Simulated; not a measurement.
# CaSiAg in the AlB2 type: lattice stability ahead of a resistivity run

The plan: relax CaSiAg in the AlB2 type, check its phonons, and, if the lattice is stable, compute its Eliashberg function and ρ(T).

Program: an electronic-structure code. Level of theory: DFT PBE, scalar-relativistic, plane waves, PAW; PAW set soft_1. Results are calculated unless marked as measured.

Report form: the programs' logs are mostly left out.

The structure was built from a prototype and need not be the compound's stable phase.

### Step 1. Set-up

It takes space group P-6m2 (No. 187, hexagonal). The conventional cell has a = 4.458 Å, b = 4.458 Å, c = 4.680 Å, α = 90.00°, β = 90.00°, γ = 120.00°. Nearest to Ca lie 6 Ag at 3.48 Å and 6 Si at 3.48 Å. Nearest to Si lie 3 Ag at 2.57 Å and 6 Ca at 3.48 Å. Ag has 3 Si at 2.57 Å and 6 Ca at 3.48 Å nearest. Farther neighbours are not listed.

### Step 2. Relaxation

Lattice constant and positions set the bands and the force constants, so the cell is relaxed first.

Input file input.yaml:

```yaml
crystal:
  lattice:
    - [4.45756, 0.0, 0.0]
    - [-2.22878, 3.86036, 0.0]
    - [0.0, 0.0, 4.68043]
  atoms:
    - { symbol: Ca, position: [0.0, 0.0, 0.0] }
    - { symbol: Si, position: [0.33333333, 0.66666667, 0.5] }
    - { symbol: Ag, position: [0.66666667, 0.33333333, 0.5] }
kpoints:
  mp_grid: { grid: [9, 9, 6] }
hamiltonian:
  xc: pbe
  pseudopotentials: { kind: paw, paw: { folder: soft_1 } }
scf:
  occupations: { method: gaussian, width: 0.1 }
output:
  forces: true
  stress: true
  eigenvalues: true
relax:
  adjacent_minimum: "off"
  f_tol: 0.005
  max_steps: 80
  cell: { stress_tol: 0.05 }
```

The run is started by

```sh
dft run input.yaml --threads 4 --pin off --max-ram 12288MiB --backend cpu --events-out ev --progress --plain --runs-dir out
```

Run time: 22 s. Hardware: 4 threads of Arm Neoverse V2, shared host; peak memory 0.41 GiB.

Relaxation path:

| step | energy less that of the first step (eV) | largest force component (eV/Å) | pressure (GPa) | volume (Å³) |
| --- | --- | --- | --- | --- |
| 1 | 0.0000 | 0.0000 | -6.11 | 80.54 |
| 2 | -0.2329 | 0.0000 | -2.60 | 72.81 |
| 3 | -0.2997 | 0.0000 | 0.29 | 68.06 |
| 4 | -0.3285 | 0.0000 | 0.58 | 66.75 |
| 5 | -0.3585 | 0.0000 | 0.17 | 65.48 |
| 6 | -0.3716 | 0.0000 | 0.20 | 64.09 |
| 7 | -0.3805 | 0.0000 | -0.07 | 62.33 |
| 8 | -0.3821 | 0.0000 | -0.02 | 63.28 |
| 9 | -0.3833 | 0.0000 | -0.02 | 62.89 |
| 10* | -0.3824 | 0.0000 | -0.03 | 62.89 |
| 11 | -0.3824 | 0.0000 | 0.04 | 62.78 |
| 12* | -0.3824 | 0.0000 | 0.04 | 62.78 |

Relaxation steps marked * repeat the geometry before them on a plane-wave basis chosen anew for their cell, so energy and pressure can jump there.

Forces are held to the 12 operations that the run works with; a distortion that breaks them can't arise in this run.

```
     cell as run  before  after   change
           a (Å)   4.458  4.561   +2.3 %
           b (Å)   4.458  4.561   +2.3 %
           c (Å)   4.680  3.485  -25.5 %
volume (Å³/atom)   26.85  20.93  -22.1 %
```

Final coordinates:

```cif
data_structure
_symmetry_space_group_name_H-M 'P 1'
_symmetry_Int_Tables_number 1
_cell_length_a 4.5610
_cell_length_b 4.5610
_cell_length_c 3.4846
_cell_angle_alpha 90.000
_cell_angle_beta 90.000
_cell_angle_gamma 120.000
_cell_volume 62.78
loop_
_atom_site_label
_atom_site_type_symbol
_atom_site_fract_x
_atom_site_fract_y
_atom_site_fract_z
_atom_site_occupancy
Ca1 Ca 0.00000 0.00000 0.00000 1
Si2 Si 0.33333 0.66667 0.50000 1
Ag3 Ag 0.66667 0.33333 0.50000 1
```

Numbers from this step:

| Quantity | Value |
| --- | --- |
| pressure | 0.04149 GPa |
| volume per atom | 20.93 Å³/atom |
| metallic on mesh | yes |
| gap on the k-mesh | 0 eV |

The largest force is now zero by symmetry and the largest stress component 0.048 GPa.

### Step 3. Relaxing cell and atoms

The relaxation is repeated from the new cell as a check.

input.yaml, the sections that differ from step 2:

```yaml
crystal:
  lattice:
    - [4.5610440456, 0.0, 0.0]
    - [-2.2805220228, 3.9499800113, 0.0]
    - [0.0, 0.0, 3.4846054592]
  atoms:
    - { symbol: Ca, position: [0.0, 0.0, 0.0] }
    - { symbol: Si, position: [0.3333333333, 0.6666666667, 0.5] }
    - { symbol: Ag, position: [0.6666666667, 0.3333333333, 0.5] }
kpoints:
  mp_grid: { grid: [9, 9, 8] }
# hamiltonian, scf, output, relax: as in step 2
```

It took 9.1 s on 4 threads; peak memory 0.39 GiB.

Relaxation path:

```
step  energy less that of the first step (eV)  largest force component (eV/Å)  pressure (GPa)  volume (Å³)
   1                                   0.0000                          0.0000            0.16        62.78
   2                                  -0.0226                          0.0000           -0.07        63.95
   3                                  -0.0230                          0.0000            0.05        63.97
   4                                  -0.0230                          0.0000           -0.01        64.03
   5                                  -0.0231                          0.0000           -0.01        64.03
```

The log counts 1 steps on a newly chosen plane-wave basis, not all of them marked here; energy and pressure can jump at such steps.

```csv
"conventional cell, symmetrised",before,after,change
a (Å),4.561,4.510,-1.1 %
b (Å),4.561,4.510,-1.1 %
c (Å),3.485,3.635,+4.3 %
volume (Å³/atom),20.93,21.34,+2.0 %
```

The relaxed structure:

```xyz
3
Lattice="4.5103 0.0000 0.0000 -2.2551 3.9060 0.0000 0.0000 0.0000 3.6346" Properties=species:S:1:pos:R:3 pbc="T T T"
Ca    0.0000    0.0000    0.0000
Si    0.0000    2.6040    1.8173
Ag    2.2551    1.3020    1.8173
```

Numbers from this step:

| Item | Value |
| --- | --- |
| pressure | -0.008209 GPa |
| volume per atom | 21.34 Å³/atom |

The largest force is now zero by symmetry and the largest stress component 0.0083 GPa.

### Step 4. Tight relaxation

No force is left; the cell is relaxed once more with another smearing and tight thresholds.

input.yaml, the sections that differ from step 3:

```yaml
crystal:
  lattice:
    - [4.5102903427, 0.0, 0.0]
    - [-2.2551451713, 3.9060260152, 0.0]
    - [0.0, 0.0, 3.6345677585]
  atoms:
    - { symbol: Ca, position: [0.0, 0.0, 0.0] }
    - { symbol: Si, position: [0.3333333333, 0.6666666667, 0.5] }
    - { symbol: Ag, position: [0.6666666667, 0.3333333333, 0.5] }
scf:
  occupations: { method: methfessel_paxton, width: 0.2 }
relax:
  adjacent_minimum: "off"
  f_tol: 0.001
  max_steps: 60
  cell: { stress_tol: 0.01 }
# kpoints, hamiltonian, output: as in step 3
```

Elapsed: 6.1 s, on 4 threads; peak memory 0.38 GiB; 23 s of CPU time.

Little changed from the start: no atom moved by 0.005 Å and no cell edge by 0.1 %.

Numbers from this step:

| Quantity | Value |
| --- | --- |
| pressure | 8.40e-4 GPa |
| volume per atom | 21.35 Å³/atom |

The largest force is now zero by symmetry and the largest stress component 0.0068 GPa, small enough for phonons.

### Step 5. Phonons: q 2×2×2, k 4×4×4

Before any scattering is computed, the phonons show whether the structure is a minimum.

Input file input.yaml:

```yaml
crystal:
  lattice:
    - [4.5090909807, 0.0, 0.0]
    - [-2.2545454903, 3.9049873373, 0.0]
    - [0.0, 0.0, 3.6370211845]
  atoms:
    - { symbol: Ca, position: [0.0, 0.0, 0.0] }
    - { symbol: Si, position: [0.3333333333, 0.6666666667, 0.5] }
    - { symbol: Ag, position: [0.6666666667, 0.3333333333, 0.5] }
kpoints:
  mp_grid: { grid: [4, 4, 4] }
hamiltonian:
  xc: pbe
  pseudopotentials: { kind: paw, paw: { folder: soft_1 } }
scf:
  occupations: { method: methfessel_paxton, width: 0.2 }
output:
  eigenvalues: true
phonons:
  method: dfpt
  qmesh: [2, 2, 2]
  temperatures: { t_max: 1000, t_step: 50 }
  qpath:
    path:
      - [[0.0, 0.0, 0.0], [0.5, 0.0, 0.0], [0.33333333, 0.33333333, 0.0], [0.0, 0.0, 0.0], [0.0, 0.0, 0.5], [0.5, 0.0, 0.5], [0.33333333, 0.33333333, 0.5], [0.0, 0.0, 0.5]]
      - [[0.5, 0.0, 0.5], [0.5, 0.0, 0.0]]
      - [[0.33333333, 0.33333333, 0.5], [0.33333333, 0.33333333, 0.0]]
    npoints: 10
```

The job ended after 19 s (4 threads; peak memory 0.44 GiB; 71 s of CPU time).

This step gave:

```
share of imaginary modes in the plain interpolation between solved wavevectors : 0.0782
highest frequency, solved or plainly interpolated                              : 285.6 cm⁻¹
```

Solved on the 2×2×2 mesh alone; all other wavevectors are interpolated. The phonon branches at the labelled points (cm⁻¹):

```csv
point,branch 1,branch 2,branch 3,branch 4,branch 5,branch 6,branch 7,branch 8,branch 9
Γ,0,0,0,141,164,164,198,255,255
halfway,56,58,91,134,150,155,185,257,265
M,85,85,111,127,144,156,167,254,273
halfway,86,87,106,132,140,162,166,257,270
K,88,92,99,138,140,152,173,263,265
halfway,63,65,100,132,146,155,181,258,265
Γ,0,0,0,141,164,164,198,255,255
halfway,-182,60,60,70,160,160,187,261,261
A,-302,74,88,88,153,153,199,268,268
halfway,-272,54,90,98,150,164,198,270,274
L,-238,29,92,113,147,172,192,273,280
halfway,-234,24,94,115,151,169,191,270,283
H,-229,16,95,117,157,165,190,269,286
halfway,-264,48,91,101,151,165,197,269,277
A,-302,74,88,88,153,153,199,268,268
jump to L,-238,29,92,113,147,172,192,273,280
halfway,-138,62,89,114,147,164,177,263,276
M,85,85,111,127,144,156,167,254,273
jump to H,-229,16,95,117,157,165,190,269,286
halfway,-131,59,97,104,154,168,172,267,274
K,88,92,99,138,140,152,173,263,265
```

Lowest modes at the softest wavevector of the mesh. Modes at q = (0.000, 0.000, 0.500), with each element's share of the kinetic energy (negative means imaginary):

```csv
mode,frequency (cm⁻¹),Ca %,Si %,Ag %
1,-301.9,0,99,1
2,73.8,0,1,99
3,87.5,0,10,90
4,87.5,0,10,90
5,153.1,100,0,0
6,153.1,100,0,0
```

Displacements in mode 1 (-301.9 cm⁻¹), the largest set to 1, in the home cell:
```
Ca1  0.00  0.00  0.00
Si2  0.00  0.00  1.00
Ag3  0.00  0.00 -0.05
```

Displacements in mode 2 (73.8 cm⁻¹), the largest set to 1, in the home cell:
```
Ca1 0.00 0.00 0.00
Si2 0.00 0.00 0.18
Ag3 0.00 0.00 1.00
```

Among the solved wavevectors the lowest mode, translations apart, is -302 cm⁻¹, imaginary.

### Step 6. Lattice stability: q 3×3×2, k 6×6×6

An imaginary mode on so few k-points may come from the sampling, so the phonons are repeated with another q and k mesh.

Edit input.yaml of step 5 so:

```diff
@@ -10,3 +10,3 @@
 kpoints:
-  mp_grid: { grid: [4, 4, 4] }
+  mp_grid: { grid: [6, 6, 6] }
 hamiltonian:
@@ -20,3 +20,3 @@
   method: dfpt
-  qmesh: [2, 2, 2]
+  qmesh: [3, 3, 2]
   temperatures: { t_max: 1000, t_step: 50 }
```

It took 75 s on 4 threads; peak memory 0.56 GiB; 4.8 min of CPU time.

Numbers from this step:

```
share of imaginary modes in the plain interpolation between solved wavevectors : 0.0504
highest frequency, solved or plainly interpolated                              : 302 cm⁻¹
```

Solved on the 3×3×2 mesh alone; all other wavevectors are interpolated. The phonon branches at the labelled points (cm⁻¹):

```
    point  branch 1  branch 2  branch 3  branch 4  branch 5  branch 6  branch 7  branch 8  branch 9
        Γ         0         0         0       141       163       163       191       250       250
  halfway        54        61        95       136       156       157       180       264       268
        M        87        88       115       135       148       158       165       276       282
  halfway        88        90       109       136       150       154       167       274       285
        K        89        95       102       142       144       150       169       274       287
  halfway        62        68       102       135       154       158       176       267       272
        Γ         0         0         0       141       163       163       191       250       250
  halfway        38        59        59       103       163       163       187       253       253
        A       -94        75        86        86       162       162       202       256       256
  halfway      -101        60        91       101       159       172       202       266       268
        L      -108        50        95       113       158       180       198       279       284
  halfway      -108        45        99       116       163       178       196       270       296
        H      -107        40       102       119       171       173       194       267       302
  halfway      -103        56        94       104       160       174       201       264       277
        A       -94        75        86        86       162       162       202       256       256
jump to L      -108        50        95       113       158       180       198       279       284
  halfway        38        83        91       114       153       174       179       279       280
        M        87        88       115       135       148       158       165       276       282
jump to H      -107        40       102       119       171       173       194       267       302
  halfway        51        67       102       112       162       172       174       270       294
        K        89        95       102       142       144       150       169       274       287
```

Lowest modes at the softest wavevector of the mesh. Modes at q = (0.333, 0.333, 0.500), with each element's share of the kinetic energy (negative means imaginary):

```
mode  frequency (cm⁻¹)  Ca %  Si %  Ag %
   1            -107.2     9    91     0
   2              39.9    11     0    89
   3             102.1     3     3    94
   4             119.4     0     0   100
   5             171.4    89     0    11
   6             173.2    91     9     0
```

Displacements in mode 1 (-107.2 cm⁻¹), the largest set to 1, in the home cell (x, y, z of the real part, then of the imaginary part):
```
Ca1  0.00 -0.18  0.00  0.18  0.00  0.00
Si2  0.00  0.00 -1.00  0.00  0.00  0.00
Ag3  0.00  0.00  0.00  0.00  0.00  0.00
```

Displacements in mode 3 (102.1 cm⁻¹), the largest set to 1, in the home cell (x, y, z of the real part, then of the imaginary part):
```
Ca1  0.00  0.00 -0.38  0.00  0.00  0.00
Si2  0.00  0.36  0.00  0.36  0.00  0.00
Ag3 -0.87 -0.50  0.00  0.50 -0.87  0.00
```

The modes has structure finer than the step of the table below, so its rows give means over 20 cm⁻¹, whole bins alone (the curve runs from -116 to 321 cm⁻¹). Peaks (cm⁻¹: height): Ag 89.8: 0.0503, 111.8: 0.0559, 158.6: 0.0096; Ca 158.6: 0.101; Si -94.5: 0.0118, 133.8: 0.0115, 271.3: 0.0750.

Phonopy on the run's constants, 15x15x15 mesh, Gaussian sigma 3.1 cm⁻¹. The modes by wavenumber; means over each step; values in 1/cm⁻¹/cell:

| wavenumber (cm⁻¹) | Ag | Ca | Si |
| --- | --- | --- | --- |
| -100 | 1.5e-4 | 8.5e-4 | 0.00896 |
| -80 | 1.1e-4 | 3.0e-4 | 0.00338 |
| -60 | 4.1e-4 | 6.2e-4 | 0.00440 |
| -40 | 4.1e-5 | 2.4e-5 | 3.6e-4 |
| -20 | 6.7e-4 | 2.9e-4 | 9.9e-4 |
| 0 | 4.4e-4 | 2.1e-4 | 7.2e-4 |
| 20 | 0.00214 | 8.9e-4 | 0.00228 |
| 40 | 0.00723 | 0.00151 | 0.00165 |
| 60 | 0.0221 | 0.00273 | 0.00297 |
| 80 | 0.0354 | 0.00294 | 0.00455 |
| 100 | 0.0454 | 0.00217 | 0.00525 |
| 120 | 0.0194 | 0.00232 | 0.00621 |
| 140 | 0.00222 | 0.00687 | 0.00523 |
| 160 | 0.00613 | 0.0698 | 0.00633 |
| 180 | 0.00256 | 0.0373 | 0.00610 |
| 200 | 7.2e-4 | 0.0149 | 0.00132 |
| 220 | 1.9e-6 | 3.1e-5 | 1.9e-6 |
| 240 | 6.2e-5 | 6.6e-5 | 6.8e-4 |
| 260 | 0.00224 | 0.00242 | 0.0360 |
| 280 | 0.00228 | 0.00323 | 0.0458 |
| 300 | 3.5e-4 | 4.2e-4 | 0.00642 |

No LO-TO term; unit eigenvectors of the mass-weighted matrix. Modes at Γ, with each element's share of the kinetic energy:

| mode | frequency (cm⁻¹) | symmetry | Ca % | Si % | Ag % |
| --- | --- | --- | --- | --- | --- |
| 1 | 0.0 | unnamed | 23 | 16 | 61 |
| 2 | 0.0 | unnamed | 23 | 16 | 61 |
| 3 | 0.0 | unnamed | 23 | 16 | 61 |
| 4 | 141.1 | A2'' | 35 | 27 | 39 |
| 5 | 162.7 | E' | 66 | 2 | 32 |
| 6 | 162.7 | E' | 66 | 2 | 32 |
| 7 | 190.6 | A2'' | 42 | 58 | 0 |
| 8 | 249.8 | E' | 11 | 82 | 7 |
| 9 | 249.8 | E' | 11 | 82 | 7 |

Displacements in mode 4 (141.1 cm⁻¹), the largest set to 1:
```
Ca1  0.00  0.00 -0.96
Si2  0.00  0.00 -1.00
Ag3  0.00  0.00  0.62
```

Displacements in mode 5 (162.7 cm⁻¹), the largest set to 1:
```
Ca1  1.00  0.00  0.00
Si2  0.20  0.00  0.00
Ag3 -0.42  0.00  0.00
```

Among the solved wavevectors the lowest mode, translations apart, is -107 cm⁻¹, imaginary.

### Step 7. Outcome

| Property | Result |
| --- | --- |
| phonon run of the rows without a label of their own | PBE, q 3×3×2, k 6×6×6 |
| softest mode on the q mesh | -107 cm⁻¹ at q = (0.333, 0.333, 0.5) |
| highest frequency, solved or plainly interpolated | 302 cm⁻¹ |

**Reading.** The lattice is dynamically unstable at this level: a mode at q = (0.333, 0.333, 0.5) is imaginary, 107i cm⁻¹, so no harmonic coupling constant or resistivity is defined for this structure. These meshes are coarse, and single modes of a metal can move by tens of cm⁻¹ with the k mesh. The phonon runs are not spin-polarised. The structure was built by hand as an ordered model, and its stability against other phases was not tested.

[Logs are printed without paths, hosts, clocks, repeated set-up lines and the standing remarks that a program may print on its own settings, such as how far it seeks lower states.]

[Hosts, paths, dates, database ids (printed as entryN), source tags and the programs' standing remarks are cut or masked in the printed files.]
